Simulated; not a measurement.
# Scatterers in a linear W chain, part 2 of 4

Which defect blocks the current most, and in which spin?

DFT LDA, plane waves, PAW; relaxation of a chain's period (the session's first sound run).

So far. Step 2 (Relaxation of atoms and period): The cell's length comes to 2.240 Å with no moment. That is -26 % against the start, more than a small adjustment.

**3. Bands of the perfect wire**

This step: DFT LDA, plane waves, PAW; channels and complex bands of a perfect chain.

At the relaxed period the Bloch states of the perfect chain are found at each energy: those that move forward count the open channels, and those that decay describe how a disturbance dies away inside the wire itself. An energy step of 0.035 eV is under the 0.039 eV that the program asks for its thermal average at 300 K.

input.yaml reads:

```yaml
crystal:
  lattice:
    - [7.5, 0.0, 0.0]
    - [0.0, 7.5, 0.0]
    - [0.0, 0.0, 2.2401804454]
  atoms:
    - { symbol: W, position: [0.5, 0.5, 0.0] }
kpoints:
  mp_grid: { grid: [1, 1, 36] }
scf:
  occupations: { method: fermi_dirac, width: 0.05 }
hamiltonian:
  xc: lda
output:
  transmission:
    e_range: [-2, 2]
    de: 0.035
    kmesh: [1, 1]
    reduced_basis: true
    leads: [[0, 0]]
```

Started as:

```bash
dft run input.yaml --threads 4 --pin off --max-ram 8192MiB --backend cpu --events-out ev --progress --plain --runs-dir out
```

Numbers of over 12 decimals in the logs are rounded to 6 here.

The program printed:

```text
[...]
Crystal: 1 atoms, lattice volume = 126.010 Å³
Basis set: ecut = 420 eV, 2463 PW (Γ)
Bands: 11, of which v1, the nominal top of the filled ones, is band 7 counted from 1 (6 counted from 0)
Symmetry: 16 space group operations
[...]
k-points: 19 of 36
[...]
SCF iter   1: F=—  HF=-10123.604078 eV  |F-HF|=—  |Δ(HF+E_count)|=         —  Δρ=6.46e-3  dr2=3.05e-2  ethr=1.77e-3  ⟨swp⟩=6.4  Hψ=1365  notcnv=0
[...]
SCF iter   6: F=-10123.634534 eV  HF=-10123.634534 eV  |F-HF|=6.52e-9  |Δ(HF+E_count)|=   1.41e-7  Δρ=5.45e-6  dr2=3.16e-8  ethr=7.14e-10  ⟨swp⟩=6.7  Hψ=958  notcnv=0
SCF 1 converged in 6 iterations: F = -10123.634534 eV  dr2 = 3.16e-8
[...]
transmission: 3 of 18 steps passed
transmission: 6 of 18 steps passed
[...]
transmission: 18 of 18 steps passed
SCF converged after 6 iterations
Free energy (F): -10123.634534 eV
[...]
Internal energy: -10123.617150 eV  (E = F + TS)
E sigma→0 (E₀):  -10123.625842 eV
Entropy (-TS):   -0.017384 eV (-17.384 meV/atom)
Fermi energy:    -1.492505 eV
[...]
--- Band table (eV; the first three rows and the last of 19) ---
  k-point 0: bands = [... 3 lower, -37.2921, -6.8137, -3.8234, -2.2853, -2.2598, 0.6181, 0.6181, 2.8752]
  k-point 1: bands = [... 3 lower, -37.3334, -6.7206, -3.8008, -2.2696, -2.2443, 0.6009, 0.6009, 2.8978]
  k-point 2: bands = [... 3 lower, -37.4551, -6.4444, -3.7328, -2.2229, -2.1979, 0.5418, 0.5418, 2.9655]
  k-point 18: bands = [... 3 lower, -39.0615, -5.0036, -5.0036, 0.4021, 0.4044, 0.9412, 4.4639, 8.1378]
--- Transmission ---
  basis      : 497 plane waves across, 3 finite elements along
  points     : 1, standing for a mesh of 1 x 1
  filling    : by the input's occupations and mesh, since the crystals that have channels conduct as metals do. If one of these is a semiconductor, that mesh has misplaced its level
  energies   : 115 from -2.000000 to 1.990000 eV about the Fermi level, 0.035000 eV apart; the leads are filled to 0.000000 eV, and channels, transmission and decay are at -0.005000 eV
  crystal 0  : W1, at the sites [0, 0], period 2.2402 Å: whole cells are its period
    offset         : up to 0.0000 Å between an atom of the period and one for which it stands
    filled         : 7.5 meV under the level at which it is neutral
    channels       : 6.000000e0 a spin
    conductance    : 8.2646e14 S/m² at 300 K; may be off by some 0.0 % by where its bands' edges are placed, 0.0 % from the distance to neutral
```

It took 27 s on 4 threads of AMD EPYC 7571, shared host; peak memory 0.52 GiB; 94 s of CPU time.

Numbers from this step:

```
energy at zero smearing                                  : -10123.6258 eV
channels at the energy nearest the Fermi level, one spin : 6
conductance of the lead as this run defines it           : 6.000 G₀
band gap                                                 : 0 eV
```

The open channels of the lead, one spin by energy, zero at the Fermi level:

```csv
energy (eV),"open channels of the lead, one spin"
-2.00,4
-1.90,4
-1.79,4
-1.69,4
-1.58,4
-1.48,4
-1.37,4
-1.23,4
-1.12,4
-1.02,4
-0.92,4
-0.81,4
-0.70,6
-0.60,6
-0.49,6
-0.39,6
-0.28,6
-0.18,6
-0.07,6
-0.01,6
0.07,6
0.17,6
0.28,6
0.38,6
0.48,6
0.59,6
0.69,6
0.80,6
0.91,6
1.01,6
1.11,6
1.22,6
1.36,6
1.47,6
1.57,6
1.68,6
1.78,6
1.89,6
1.99,4
```

The slowest values at each energy, most degenerate partners merged, listed up to 1.5 1/Å. Im kz of the slowest decaying states against energy, zero at the Fermi level:

```csv
energy (eV),decay 1 (Å⁻¹),decay 2 (Å⁻¹),decay 3 (Å⁻¹),decay 4 (Å⁻¹)
-2.000,0.662,0.671,1.20,1.30
-1.790,0.605,0.614,1.18,1.28
-1.615,0.551,0.562,1.16,1.26
-1.405,0.478,0.490,1.13,1.24
-1.195,0.390,0.403,1.10,1.22
-0.985,0.271,0.290,1.08,1.19
-0.810,0.0817,0.129,1.05,1.17
-0.600,1.03,1.15,1.31,1.47
-0.390,0.998,1.13,1.29,1.45
-0.215,0.973,1.11,1.27,1.44
-0.005,0.942,1.08,1.25,1.42
0.205,0.910,1.05,1.22,1.40
0.415,0.877,1.03,1.20,1.38
0.590,0.847,1.00,1.18,1.36
0.800,0.810,0.976,1.16,1.34
1.010,0.771,0.947,1.13,1.32
1.185,0.736,0.922,1.11,1.30
1.395,0.690,0.892,1.08,1.28
1.605,0.639,0.860,1.06,1.26
1.815,0.578,0.827,1.03,1.24
```

By hand: the program gives 8.2646 × 10^14 S/m² over the cell's cross-section of 56.25 Å² = 5.625 × 10^-19 m², so one cell conducts 4.649 × 10^-4 S. Divided by G0 = 2e²/h = 7.748 × 10^-5 S this is 6.00 G0, a resistance of 2.15 kΩ.

At the computed energy nearest the Fermi level there are 6 channels a spin, and the thermal average gives 6.00 G₀.

**4. Relaxing the junction, 14 atoms**

This step: DFT LDA, plane waves, PAW; relaxation of a junction in a chain, ends held.

System of this step: linear W chain, CN set into the chain. The cell holds 14 atoms: 12 W, 1 C and 1 N. Cell: a = 7.500 Å, b = 7.500 Å, c = 29.543 Å, α = 90.0°, β = 90.0°, γ = 90.0°. Regions: held atoms, 7 atoms (7 W); free atoms, 7 atoms (5 W, 1 C and 1 N). Vacuum lies along a and b. The structure's axis is c.

7 atoms at the defect are free to relax, while 7 stay where the perfect chain has them, so that the ends still repeat as a lead.

input.yaml reads:

```yaml
crystal:
  lattice:
    - [7.5, 0.0, 0.0]
    - [0.0, 7.5, 0.0]
    - [0.0, 0.0, 29.5434653445]
  atoms:
    - { symbol: W, position: [0.5, 0.5, 0.0] }
    - { symbol: W, position: [0.5, 0.5, 0.075826597] }
    - { symbol: W, position: [0.5, 0.5, 0.151653194] }
    - { symbol: W, position: [0.5, 0.5, 0.227479791] }
    - { symbol: W, position: [0.5, 0.5, 0.303306389] }
    - { symbol: W, position: [0.5, 0.5, 0.379132986] }
    - { symbol: W, position: [0.5, 0.5, 0.454959583] }
    - { symbol: W, position: [0.5, 0.5, 0.620867014] }
    - { symbol: W, position: [0.5, 0.5, 0.696693611] }
    - { symbol: W, position: [0.5, 0.5, 0.772520209] }
    - { symbol: W, position: [0.5, 0.5, 0.848346806] }
    - { symbol: W, position: [0.5, 0.5, 0.924173403] }
    - { symbol: C, position: [0.5, 0.5, 0.531490889] }
    - { symbol: "N", position: [0.5, 0.5, 0.572109009], spin: 0.3 }
magnetization:
  spin_polarized: true
kpoints:
  mp_grid: { grid: [1, 1, 3] }
scf:
  occupations: { method: fermi_dirac, width: 0.05 }
hamiltonian:
  xc: lda
relax:
  constraints: [{ sites: [0, 1, 2, 3, 9, 10, 11] }]
  f_tol: 0.03
  max_steps: 40
```

The program printed:

```text
[...]
Crystal: 14 atoms, lattice volume = 1661.820 Å³
Basis set: ecut = 420 eV, 32563 PW (Γ)
Bands: 107, of which v1, the nominal top of the filled ones, is band 89 counted from 1 (88 counted from 0)
Symmetry: 8 space group operations
[...]
k-points: 2 of 3 (time reversal used)
[...]
Starting moments: Σ|m| = 0.3 μB on 1 of 14 sites
[...]
SCF iter   1: F=—  HF=-122088.806056 eV  |F-HF|=—  |Δ(HF+E_count)|=         —  Δρ=1.96e-2 (↑1.85e-2 ↓1.96e-2)  dr2=4.82e1  dr2_m=3.05e-2  M=0.070 μB ∫|m|=0.105 μB  β_m=0.30  ethr=3.10e-3  ⟨swp⟩=6.5  Hψ=1773  notcnv=0
[...]
SCF iter  35: F=-122092.531440 eV  HF=-122092.531446 eV  |F-HF|=6.30e-6  |Δ(HF+E_count)|=   3.93e-6  Δρ=1.01e-5 (↑1.01e-5 ↓9.18e-6)  dr2=7.54e-6  dr2_m=8.72e-7  M=0.518 μB ∫|m|=10.125 μB  ethr=1.80e-9  ⟨swp⟩=1.5  Hψ=1394  notcnv=0
at 7 of the mixer's solves, the last at iteration 26, it left a direction of its history that read negative out of its fit and stepped the other way along it
SCF 1 converged in 35 iterations: F = -122092.531440 eV  dr2 = 7.54e-6
[...]
relax step   1: F+E_penalty+E_count = -122092.53143983 eV  Δ(F+E_penalty+E_count) = +0.000e0 eV  max|allowed force component| = 3.482e1 eV/Å  Δτ_max = 0.0000 Å  (35 SCF iters, dr2 threshold 2.25e-5 eV, accepted)
[...]
Starting moments: Σ|m| = 0.3 μB on 1 of 14 sites; this step starts from the density that it was given
[...]
SCF iter  12: F=-122097.992282 eV  HF=-122097.992334 eV  |F-HF|=5.20e-5  |Δ(HF+E_count)|=   1.57e-5  Δρ=2.44e-5 (↑1.42e-5 ↓2.44e-5)  dr2=5.78e-5  dr2_m=1.91e-6  M=-0.068 μB ∫|m|=9.592 μB  ethr=3.00e-8  ⟨swp⟩=2.0  Hψ=1132  notcnv=0
SCF 2 converged in 12 iterations: F = -122097.992282 eV  dr2 = 5.78e-5
relax step   2: F+E_penalty+E_count = -122097.99228213 eV  Δ(F+E_penalty+E_count) = -5.461e0 eV  max|allowed force component| = 1.022e1 eV/Å  Δτ_max = 0.1944 Å  (12 SCF iters, dr2 threshold 1.00e-4 eV, accepted)
[...]
SCF iter  12: F=-122098.945132 eV  HF=-122098.945159 eV  |F-HF|=2.75e-5  |Δ(HF+E_count)|=   1.74e-5  Δρ=1.39e-5 (↑1.30e-5 ↓1.39e-5)  dr2=3.01e-5  dr2_m=1.40e-6  M=-0.406 μB ∫|m|=8.401 μB  ethr=1.68e-8  ⟨swp⟩=2.0  Hψ=1296  notcnv=0
SCF 3 converged in 12 iterations: F = -122098.945132 eV  dr2 = 3.01e-5
[...]
relax step   3: F+E_penalty+E_count = -122098.94513160 eV  Δ(F+E_penalty+E_count) = -9.528e-1 eV  max|allowed force component| = 3.209e0 eV/Å  Δτ_max = 0.1071 Å  (12 SCF iters, dr2 threshold 1.00e-4 eV, accepted)
[... from here on, the SCF cycles and remarks between the steps are left out ...]
relax step   4: F+E_penalty+E_count = -122098.45257699 eV  Δ(F+E_penalty+E_count) = +4.926e-1 eV  max|allowed force component| = 1.333e1 eV/Å  Δτ_max = 0.1945 Å  (13 SCF iters, dr2 threshold 1.00e-4 eV, rejected (line search))
relax step   5: F+E_penalty+E_count = -122099.34395933 eV  Δ(F+E_penalty+E_count) = -3.988e-1 eV  max|allowed force component| = 1.703e0 eV/Å  Δτ_max = 0.0972 Å  (19 SCF iters, accepted)
relax step   6: F+E_penalty+E_count = -122099.49000421 eV  Δ(F+E_penalty+E_count) = -1.460e-1 eV  max|allowed force component| = 3.734e-1 eV/Å  Δτ_max = 0.1000 Å  (14 SCF iters, dr2 threshold 1.00e-4 eV, accepted)
relax step   7: F+E_penalty+E_count = -122099.50342296 eV  Δ(F+E_penalty+E_count) = -1.342e-2 eV  max|allowed force component| = 2.958e-1 eV/Å  Δτ_max = 0.0449 Å  (21 SCF iters, dr2 threshold 8.71e-6 eV, accepted)
relax step   8: F+E_penalty+E_count = -122099.48249666 eV  Δ(F+E_penalty+E_count) = +2.093e-2 eV  max|allowed force component| = 1.164e0 eV/Å  Δτ_max = 0.0676 Å  (18 SCF iters, dr2 threshold 5.47e-6 eV, rejected (line search))
relax step   9: F+E_penalty+E_count = -122099.50677891 eV  Δ(F+E_penalty+E_count) = -3.356e-3 eV  max|allowed force component| = 1.169e-1 eV/Å  Δτ_max = 0.0122 Å  (21 SCF iters, accepted)
relax step  10: F+E_penalty+E_count = -122099.50727445 eV  Δ(F+E_penalty+E_count) = -4.955e-4 eV  max|allowed force component| = 2.012e-2 eV/Å  Δτ_max = 0.0104 Å  (17 SCF iters, dr2 threshold 2.13e-6 eV, accepted)
[...]
SCF iter   6: F=-122099.507275 eV  HF=-122099.507275 eV  |F-HF|=2.48e-8  |Δ(HF+E_count)|=   2.40e-8  Δρ=5.07e-7 (↑5.07e-7 ↓3.47e-7)  dr2=2.73e-8  dr2_m=1.31e-9  M=-2.235 μB ∫|m|=5.081 μB  ethr=1.06e-11  ⟨swp⟩=2.0  Hψ=1310  notcnv=0
SCF 11 converged in 6 iterations: F = -122099.507275 eV  dr2 = 2.73e-8
relax step  11: F+E_penalty+E_count = -122099.50727487 eV  Δ(F+E_penalty+E_count) = -4.253e-7 eV  max|allowed force component| = 2.006e-2 eV/Å  Δτ_max = 0.0000 Å  (6 SCF iters, accepted)
an SCF from ferrimagnetic starting moments (-2.00, 2.00, -2.00, 0.00, 0.00, 0.00, 0.00, 2.00, 0.00, -2.00, 0.00, 0.00, 0.00, 0.30 Bohr magnetons, atom by atom) was not made, so that it is not known whether that order lies lower: the deck asks for what bars it, or types moments that do (magnetization.spin_polarized, in the input reference, names some of the keys), or the run goes by scf.lower_state_search: light, the default, which as a rule tries one only behind a close that has lost an order of both signs, or on which an open d or half-filled 4f shell of a PAW file has lost a moment that was set nearer to Hund's than to what is left; [rest of the remark cut]
SCF converged after 6 iterations
Magnetization: -2.2352 μB (87.3824 up, 89.6176 down)
Absolute magnetization: 5.0837 μB (∫|ρ↑−ρ↓|, with the PAW one-centre terms)
[...]
Per-site moments (μB) at R_I (Å): [(-0.256600, 0.924074), (0.249478, 0.924074), (-0.400981, 0.924074), (0.126493, 0.858155), (-0.154437, 0.858155), (0.00181623, 0.824918), (-0.012527, 0.824918), (-0.171117, 0.809236), (0.110657, 0.836425), (-0.553898, 0.924074), (0.183764, 0.924074), (-0.121245, 0.924074), (-0.00244753, 0.484687), (2.6002993086432657e-5, 0.484687)]
Free energy (F): -122099.507275 eV
[...]
Internal energy: -122099.320538 eV  (E = F + TS)
E sigma→0 (E₀):  -122099.413907 eV
Entropy (-TS):   -0.186736 eV (-13.338 meV/atom)
Fermi energy:    -1.483875 eV
[...]
--- Forces (eV/Å), atoms counted from 1 ---
  atom   1  W      0.00000000     0.00000000     0.20405942
  atom   2  W     -0.00000000     0.00000000     0.37105408
  atom   3  W      0.00000000     0.00000000    -2.63099046
  atom   4  W     -0.00000000     0.00000000     1.35678378
  atom   5  W     -0.00000000     0.00000000     0.01388562
  atom   6  W      0.00000000     0.00000000     0.01748014
  atom   7  W     -0.00000000     0.00000000    -0.02006195
  atom   8  W      0.00000000     0.00000000    -0.00832941
  atom   9  W      0.00000000     0.00000000     0.02005991
  atom  10  W      0.00000000     0.00000000     2.15453858
  atom  11  W     -0.00000000     0.00000000    -1.51845064
  atom  12  W      0.00000000     0.00000000     0.04729956
  atom  13  C      0.00000000     0.00000000     0.00659703
  atom  14  N      0.00000000     0.00000000    -0.01394162
  max |Σ_I F_I| component: 1.60e-5 eV/Å
--- Relaxed structure (11 steps of the walk, 9 accepted, 0 SCFs on fresh bases) ---
  F+E_penalty+E_count = -122099.50727487 eV   max|allowed force component| = 2.006e-2 eV/Å
  atoms:
    - { symbol: W, position: [0.5, 0.5, 0.0] }
    - { symbol: W, position: [0.5, 0.5, 0.075826597] }
    - { symbol: W, position: [0.5, 0.5, 0.151653194] }
    - { symbol: W, position: [0.5, 0.5, 0.227479791] }
    - { symbol: W, position: [0.5, 0.5, 0.297897] }
    - { symbol: W, position: [0.5, 0.5, 0.381427] }
    - { symbol: W, position: [0.5, 0.5, 0.449117] }
    - { symbol: W, position: [0.5, 0.5, 0.623349] }
    - { symbol: W, position: [0.5, 0.5, 0.691984] }
    - { symbol: W, position: [0.5, 0.5, 0.772520209] }
    - { symbol: W, position: [0.5, 0.5, 0.848346806] }
    - { symbol: W, position: [0.5, 0.5, 0.924173] }
    - { symbol: C, position: [0.5, 0.5, 0.517174] }
    - { symbol: N, position: [0.5, 0.5, 0.556946] }
```

The job ended after 22 min (4 threads; peak memory 2.9 GiB).

The steps of the relaxation:

```csv
step,energy less that of the first step (eV),largest force component (eV/Å)
1,0.0000,34.8170
2,-5.4608,10.2173
3,-6.4137,3.2089
4,-5.9211,13.3302
5,-6.8125,1.7031
6,-6.9586,0.3734
7,-6.9720,0.2958
8,-6.9511,1.1638
9,-6.9753,0.1169
10,-6.9758,0.0201
11,-6.9758,0.0201
```

Relaxation steps 4, 8 were tried and not accepted.

Forces are held to the 8 operations that the run works with; a distortion that breaks them can't arise in this run.

The atoms that moved most (Å):

```csv
atom,dx,dy,dz,length
N14,0.000,0.000,-0.448,0.448
C13,0.000,0.000,-0.423,0.423
W7,0.000,0.000,-0.173,0.173
W5,0.000,0.000,-0.160,0.160
W9,0.000,0.000,-0.139,0.139
W8,0.000,0.000,0.073,0.073
W6,0.000,0.000,0.068,0.068
```

The relaxed structure:

```
W C N
1.0
     7.50000    0.00000    0.00000
     0.00000    7.50000    0.00000
     0.00000    0.00000   29.54347
W C N
12 1 1
Direct
  0.50000 0.50000 0.00000
  0.50000 0.50000 0.07583
  0.50000 0.50000 0.15165
  0.50000 0.50000 0.22748
  0.50000 0.50000 0.29790
  0.50000 0.50000 0.38143
  0.50000 0.50000 0.44912
  0.50000 0.50000 0.62335
  0.50000 0.50000 0.69198
  0.50000 0.50000 0.77252
  0.50000 0.50000 0.84835
  0.50000 0.50000 0.92417
  0.50000 0.50000 0.51717
  0.50000 0.50000 0.55695
```

This step gave:

```
energy at zero smearing : -122099.4139 eV
total moment            : -2.235 μB
absolute moment         : 5.084 μB
```

Site moment by atom:

```csv
atom,site moment (μB)
W1,-0.257
W2,0.249
W3,-0.401
W4,0.126
W5,-0.154
W6,0.002
W7,-0.013
W8,-0.171
W9,0.111
W10,-0.554
W11,0.184
W12,-0.121
C13,-0.002
N14,0.000
```

The largest force component on a free atom ends at 0.020 eV/Å, under the limit of 0.03. C ends nearest to N at 1.17 Å and W at 2.01 Å.

(Part 2 of 4 ends here.)

[Logs are printed without paths, hosts, clocks, repeated set-up lines and the standing remarks that a program may print on its own settings, such as how far it seeks lower states.]

[Hosts, paths, dates, database ids (printed as entryN), source tags and the programs' standing remarks are cut or masked in the printed files.]
